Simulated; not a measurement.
Records of electronic-structure calculations.

**F-CC-F chair bilayer (AB) in a perpendicular field**

The cell holds 8 atoms: 4 F and 4 C. Cell: a = 2.598 Å, b = 2.598 Å, c = 27.174 Å, α = 90.0°, β = 90.0°, γ = 120.0°. Regions: layer 1: F-CC-F chair, 4 atoms (2 F and 2 C); layer 2: F-CC-F chair, 4 atoms (2 F and 2 C). Vacuum lies along c.

```xyz
8
Lattice="2.5979 0.0000 0.0000 -1.2989 2.2498 0.0000 0.0000 0.0000 27.1745" Properties=species:S:1:pos:R:3
F     1.2989    0.7499    9.0000
C     1.2989    0.7499   10.3714
C     0.0000    1.4999   10.8636
F     0.0000    1.4999   12.2347
F     0.0000    0.0000   14.9397
C     0.0000    0.0000   16.3109
C     1.2989    0.7499   16.8030
F     1.2989    0.7499   18.1745
```

| Property | Result |
| --- | --- |
| method | plane-wave DFT, PBE-D3(BJ), built-in PAW (and 9 further levels or steps) |
| program | unnamed code |
| settings of one run | cutoff 420 eV, 24×24×1 k-mesh, smearing width 0.02585 eV, 2 layers, stack F-CC-F chair bilayer (AB) |
| cost | 17 runs, 20 min in all on 4 threads of Arm Neoverse N1, shared host (the runs of this entry) |
| notes | The program’s warnings: xc potential rough in thin density. Across the functionals the thickness runs from 6.73 to 6.91 Å; those runs use a coarser k-mesh, so they are to be compared with each other. Semilocal functionals give gaps that are too small, and excitons are not included. |
| gap without field | 3.09 eV |
| ionisation energy, upper face | 7.69 eV |
| electron affinity, upper face | 4.60 eV |
| equivalent conductor thickness, atoms held | 6.89 Å |
| equivalent conductor thickness, LDA | 6.91 Å |
| equivalent conductor thickness, PBE | 6.89 Å |
| equivalent conductor thickness, r2SCAN | 6.80 Å |
| equivalent conductor thickness, HSE06 | 6.73 Å |

The induced dipole equals that of a perfect conductor 6.89 Å thick, while the outer atoms lie 9.17 Å apart; an out-of-plane ε follows only once a thickness t is chosen, by 1 − 1/ε = 6.89 Å / t. The gap goes from 3.09 eV to 2.32 eV at 0.35 V/Å. In a field the lowest empty level of a wide-gap layer can be a state in the vacuum, whose place depends on the cell.

[Logs are printed without paths, hosts, clocks, repeated set-up lines and the standing remarks that a program may print on its own settings, such as how far it seeks lower states.]

[Hosts, paths, dates, database ids (printed as entryN), source tags and the programs' standing remarks are cut or masked in the printed files.]

[Maps of the electrostatic potential energy from the program leave out the sawtooth potential of an applied field or a dipole correction, so their vacuum need not be flat; planar profiles and work functions include it.]
